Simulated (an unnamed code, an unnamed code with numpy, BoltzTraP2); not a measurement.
# Band extrema and thermoelectric coefficients of LaSb (invented, started as zincblende), part 3 of 3

How do electrons and holes move in LaSb (invented, started as zincblende)? Find the band edges, their curvature and the transport coefficients against doping.

unnamed code; DFT PBE, scalar-relativistic, plane waves, PAW.

So far. Step 9 (Curvature at the band edges): The refined gap is 1.314 eV, 21 meV under the value on the ground-state mesh, which misses an extremum. Spin–orbit coupling is left out, and with these heavy atoms it can move the edges and change the masses. Step 10 (Boltzmann transport at constant relaxation time): The thermal density-of-states mass of electrons, 7.2 mₑ, differs from 4.8 mₑ from the curvature and the valley count: further valleys within a few kT add their states.

## (11) BoltzTraP2

A public code on the same bands checks the own sums.

This step: DFT PBE, scalar-relativistic, plane waves, PAW; rigid bands, constant relaxation time (BoltzTraP2 26.3.1).

On the command line:

```
$ btp2 -vv -n 2 interpolate -m 8 -e -0.1 -E 0.1 boltztrap.boltztrap
$ btp2 -vv -n 2 integrate interpolation.bt2 250:800:250
```

Numbers of over 12 decimals in the logs are rounded to 6 here.

Output:

```text
[... loader messages cut ...]
INFO    │ successfully loaded a VASP calculation
INFO    │ Fermi energy: 0.222319
INFO    │ Number of independent second-order linear response tensors: 1
INFO    │ Nvalence (before BANDANA) = 26.0
INFO    │ BANDANA output
INFO    │ 10 0.136793 0.164639 True
INFO    │ 11 0.163215 0.197427 True
INFO    │ 12 0.164639 0.198172 True
INFO    │ 13 0.246465 0.270367 True
INFO    │ 14 0.269898 0.275978 True
INFO    │ 15 0.272892 0.276196 True
INFO    │ 16 0.273121 0.276439 True
INFO    │ 17 0.275984 0.278609 True
INFO    │ 18 0.277777 0.279912 True
INFO    │ 19 0.278609 0.281399 True
INFO    │ 20 0.279955 0.302744 True
INFO    │ Nvalence (after BANDANA chops off low and high lying bands) = 6.0
INFO    │ there are 145 irreducible k points in the input
INFO    │ 1160 irreducible k points have been requested
INFO    │ 48 unique rotations
INFO    │ 55680 total k points in the sphere
INFO    │ 1387 irreducible k points have been generated
INFO    │ the interpolation took 0.267 s
INFO    │ about to save the results to <dir>
INFO    │ saving the results took 0.0942 s
INFO    │ successfully loaded a BT2 calculation
INFO    │ Fermi energy: 0.222319
INFO    │ sucessfully loaded interpolation.bt2
INFO    │ rebuilding the bands took 0.878 s
INFO    │ computing the DOS took 0.657 s
INFO    │ smoothing the DOS took 0.000482 s
INFO    │ Temperatures: [250. 500. 750.]
INFO    │ Fermi level from DFT: 0.222319
INFO    │ Refined Fermi level: 0.222313
INFO    │ Intrinsic chemical potential for each T: [0.22231276 0.22231276 0.22231276]
INFO    │ Chemical potentials: [0.15871836 0.15911336 0.15950835 0.15990335 0.16029834 0.16069334
INFO    │  ...
INFO    │ computing the FD moments took 0.0646 s
INFO    │ trace output file: interpolation.trace
INFO    │ conductivity/seebeck output file: interpolation.condtens
INFO    │ Hall coefficient output file: interpolation.halltens
INFO    │ JSON output file: interpolation.btj
```

Run time: 4.9 s. Hardware: 2 threads of Arm Neoverse V2, shared host; peak memory 0.64 GiB; 6.2 s of CPU time.

Resolved: 1.6 or more steps of the interpolation mesh to the thermal or Fermi wavevector, and some 400 points in the thermal shell; interpolated between the rows of .condtens and .halltens to the stated doping; x, y and z agree. Transport, by row:

| T (K) | doping (cm^-3, + holes) | mu - E_VBM (eV) | S x (uV/K) | sigma/tau x (1/(Ω m s)) | kappa_e/tau x (W/(m K s)) | R_H xyz, B along z (cm³/C) | resolved by the mesh |
| --- | --- | --- | --- | --- | --- | --- | --- |
| 250 | -1.00e21 | 1.352 | -140.9 | 1.72e19 | 7.03e13 | -0.00389 | yes |
| 250 | -3.00e20 | 1.315 | -236.7 | 5.48e18 | 2.12e13 | -0.0134 | yes |
| 250 | -1.00e20 | 1.288 | -327.9 | 1.87e18 | 7.16e12 | -0.0409 | yes |
| 250 | -3.00e19 | 1.261 | -430.2 | 5.64e17 | 2.16e12 | -0.137 | yes |
| 250 | -1.00e19 | 1.237 | -524.4 | 1.89e17 | 7.21e11 | -0.412 | yes |
| 250 | -1.00e18 | 1.187 | -722.6 | 1.89e16 | 7.19e10 | -4.12 | yes |
| 250 | 1.00e18 | 0.1257 | 697.8 | 2.61e16 | 9.69e10 | 4.94 | yes |
| 250 | 1.00e19 | 0.0758 | 499.6 | 2.61e17 | 9.73e11 | 0.493 | yes |
| 250 | 3.00e19 | 0.0517 | 405.1 | 7.83e17 | 2.93e12 | 0.164 | yes |
| 250 | 1.00e20 | 0.0241 | 301.9 | 2.60e18 | 9.86e12 | 0.0493 | yes |
| 250 | 3.00e20 | -0.0045 | 209.1 | 7.72e18 | 3.04e13 | 0.0164 | yes |
| 250 | 1.00e21 | -0.0483 | 112.8 | 2.46e19 | 1.10e14 | 0.00498 | yes |
| 500 | -1.00e21 | 1.329 | -189.8 | 1.62e19 | 1.11e14 | -0.00363 | yes |
| 500 | -3.00e20 | 1.266 | -293.4 | 4.98e18 | 3.22e13 | -0.0125 | yes |
| 500 | -1.00e20 | 1.215 | -387.9 | 1.67e18 | 1.06e13 | -0.0377 | yes |
| 500 | -3.00e19 | 1.162 | -491.6 | 5.03e17 | 3.19e12 | -0.126 | yes |
| 500 | -1.00e19 | 1.115 | -586.2 | 1.68e17 | 1.06e12 | -0.378 | yes |
| 500 | -1.00e18 | 1.015 | -784.6 | 1.68e16 | 1.06e11 | -3.79 | yes |
| 500 | 1.00e18 | 0.2904 | 760.3 | 2.38e16 | 1.61e11 | 5.09 | yes |
| 500 | 1.00e19 | 0.191 | 561.9 | 2.38e17 | 1.62e12 | 0.509 | yes |
| 500 | 3.00e19 | 0.1432 | 467.3 | 7.14e17 | 4.86e12 | 0.17 | yes |
| 500 | 1.00e20 | 0.0899 | 363.7 | 2.37e18 | 1.63e13 | 0.051 | yes |
| 500 | 3.00e20 | 0.0383 | 269.4 | 7.05e18 | 4.95e13 | 0.017 | yes |
| 500 | 1.00e21 | -0.0288 | 167.5 | 2.27e19 | 1.72e14 | 0.00518 | yes |
| 750 | -1.00e21 | 1.297 | -213.7 | 1.54e19 | 1.35e14 | -0.00341 | yes |
| 750 | -3.00e20 | 1.207 | -318.8 | 4.70e18 | 3.95e13 | -0.0117 | yes |
| 750 | -1.00e20 | 1.133 | -413.9 | 1.57e18 | 1.31e13 | -0.0353 | yes |
| 750 | -3.00e19 | 1.054 | -517.8 | 4.73e17 | 3.92e12 | -0.118 | yes |
| 750 | -1.00e19 | 0.9828 | -612.4 | 1.58e17 | 1.32e12 | -0.354 | yes |
| 750 | -1.00e18 | 0.8341 | -800.7 | 1.59e16 | 3.74e11 | -3.46 | yes |
| 750 | 1.00e18 | 0.4681 | 789.2 | 2.20e16 | 3.84e11 | 5.27 | yes |
| 750 | 1.00e19 | 0.3193 | 596.3 | 2.18e17 | 2.08e12 | 0.532 | yes |
| 750 | 3.00e19 | 0.2479 | 501.7 | 6.54e17 | 6.22e12 | 0.177 | yes |
| 750 | 1.00e20 | 0.1687 | 398 | 2.17e18 | 2.08e13 | 0.0533 | yes |
| 750 | 3.00e20 | 0.0938 | 303.5 | 6.46e18 | 6.28e13 | 0.0178 | yes |
| 750 | 1.00e21 | 0.0021 | 200.5 | 2.09e19 | 2.15e14 | 0.00542 | yes |

## (12) Transport again, with the gap or the interpolation changed

Another number of star functions tests whether the interpolation has settled.

This step: DFT PBE, scalar-relativistic, plane waves, PAW (unnamed code with numpy post-processing).

This step gave:

* hole density-of-states mass at 300 K: 6.66 m_e, all valleys

Mean of the diagonal. Seebeck coefficient against n-type doping:

| n-type doping (cm^-3) | 300 K (μV/K) | 600 K (μV/K) | 900 K (μV/K) |
| --- | --- | --- | --- |
| 1.0e17 | -940 | -991 | 31.7 |
| 1.0e18 | -742 | -798 | -553 |
| 3.0e18 | -647 | -703 | -684 |
| 1.0e19 | -544 | -599 | -618 |
| 3.0e19 | -449 | -504 | -527 |
| 1.0e20 | -346 | -401 | -424 |
| 3.0e20 | -254 | -306 | -328 |
| 1.0e21 | -155 | -201 | -223 |

Mean of the diagonal. Seebeck coefficient against p-type doping:

| p-type doping (cm^-3) | 300 K (μV/K) | 600 K (μV/K) | 900 K (μV/K) |
| --- | --- | --- | --- |
| 1.0e17 | 914 | 972 | 227 |
| 1.0e18 | 715 | 776 | 651 |
| 3.0e18 | 620 | 681 | 692 |
| 1.0e19 | 517 | 578 | 609 |
| 3.0e19 | 422 | 483 | 516 |
| 1.0e20 | 319 | 379 | 413 |
| 3.0e20 | 225 | 285 | 318 |
| 1.0e21 | 127 | 182 | 215 |

Settings: bands on 16×16×16 points, 2154 star functions (12 a point), sums on 120×120×120; no shift of the gap.

For p-type 1e18 cm⁻³ at 900 K the Seebeck coefficient goes from 651 to 651 µV/K.

## (13) Outcome

| Property | Result |
| --- | --- |
| gap | 1.314 eV, direct |
| valence-band maximum | W |
| conduction-band minimum | W |
| electron masses (mₑ) | 0.823, 0.823, 4.57 |
| electron valleys | 6 |
| hole masses (mₑ) | 0.661, 0.661, 13.9 |
| hole valleys | 6 |
| Seebeck coefficient at 300 K, n-type 1e19 cm⁻³ (x, y, z) | -544, -544, -544 µV/K |
| Seebeck coefficient at 300 K, p-type 1e19 cm⁻³ (x, y, z) | 517, 517, 517 µV/K |

In words: LaSb (invented, started as zincblende) has a direct gap of 1.31 eV at this level, from W to W, with conductivity masses of 1.1 mₑ (from the curvature) for electrons and 0.97 mₑ for holes. The thermal electron mass at 300 K is 1.6 mₑ, far from the curvature value, so the band is not a simple parabola over kT or further valleys take part. The conduction valley is strongly anisotropic: its heaviest mass is 5.6 times its lightest. A second conduction valley lies only 0.047 eV higher, within a few kT at 300 K, so it holds a share of the electrons that grows with its mass, and the mass of the lowest valley alone does not describe them. At 1e20 cm⁻³ and 300 K the power factor over τ is larger for holes, by a factor of 1.2; equal relaxation times are assumed, which favours heavy bands. At low doping and high temperature, carriers excited across this gap cut the Seebeck coefficient and raise the Lorenz number. Between 1e17 and 1e18 cm⁻³ the Seebeck coefficient of holes falls by 198 µV/K, the (k/e) ln 10 = 198 µV/K a decade of a non-degenerate gas. At 300 K and 1e18 cm⁻³ the holes give a Lorenz number of 1.44e-8 V²/K², against 1.86e-8 for one parabolic band: bands that are flat along one direction or narrow against kT pull it down (1.49e-8 in two dimensions). At 300 K and 1e18 cm⁻³ the electrons give a Lorenz number of 1.45e-8 V²/K², against 1.86e-8 for one parabolic band: bands that are flat along one direction or narrow against kT pull it down (1.49e-8 in two dimensions). Semilocal functionals usually give gaps that are too small, and light masses that are too light along with them. Spin–orbit coupling is left out, which can shift and split bands of the heavier elements. The structure was built on a prototype and is not known to exist; its stability against other structures was not tested.

[Launcher and loader lines and one remark on files are left out of these logs.]

[Logs are printed without paths, hosts, clocks, repeated set-up lines and the standing remarks that a program may print on its own settings, such as how far it seeks lower states.]

[Hosts, paths, dates, database ids (printed as entryN), source tags and the programs' standing remarks are cut or masked in the printed files.]
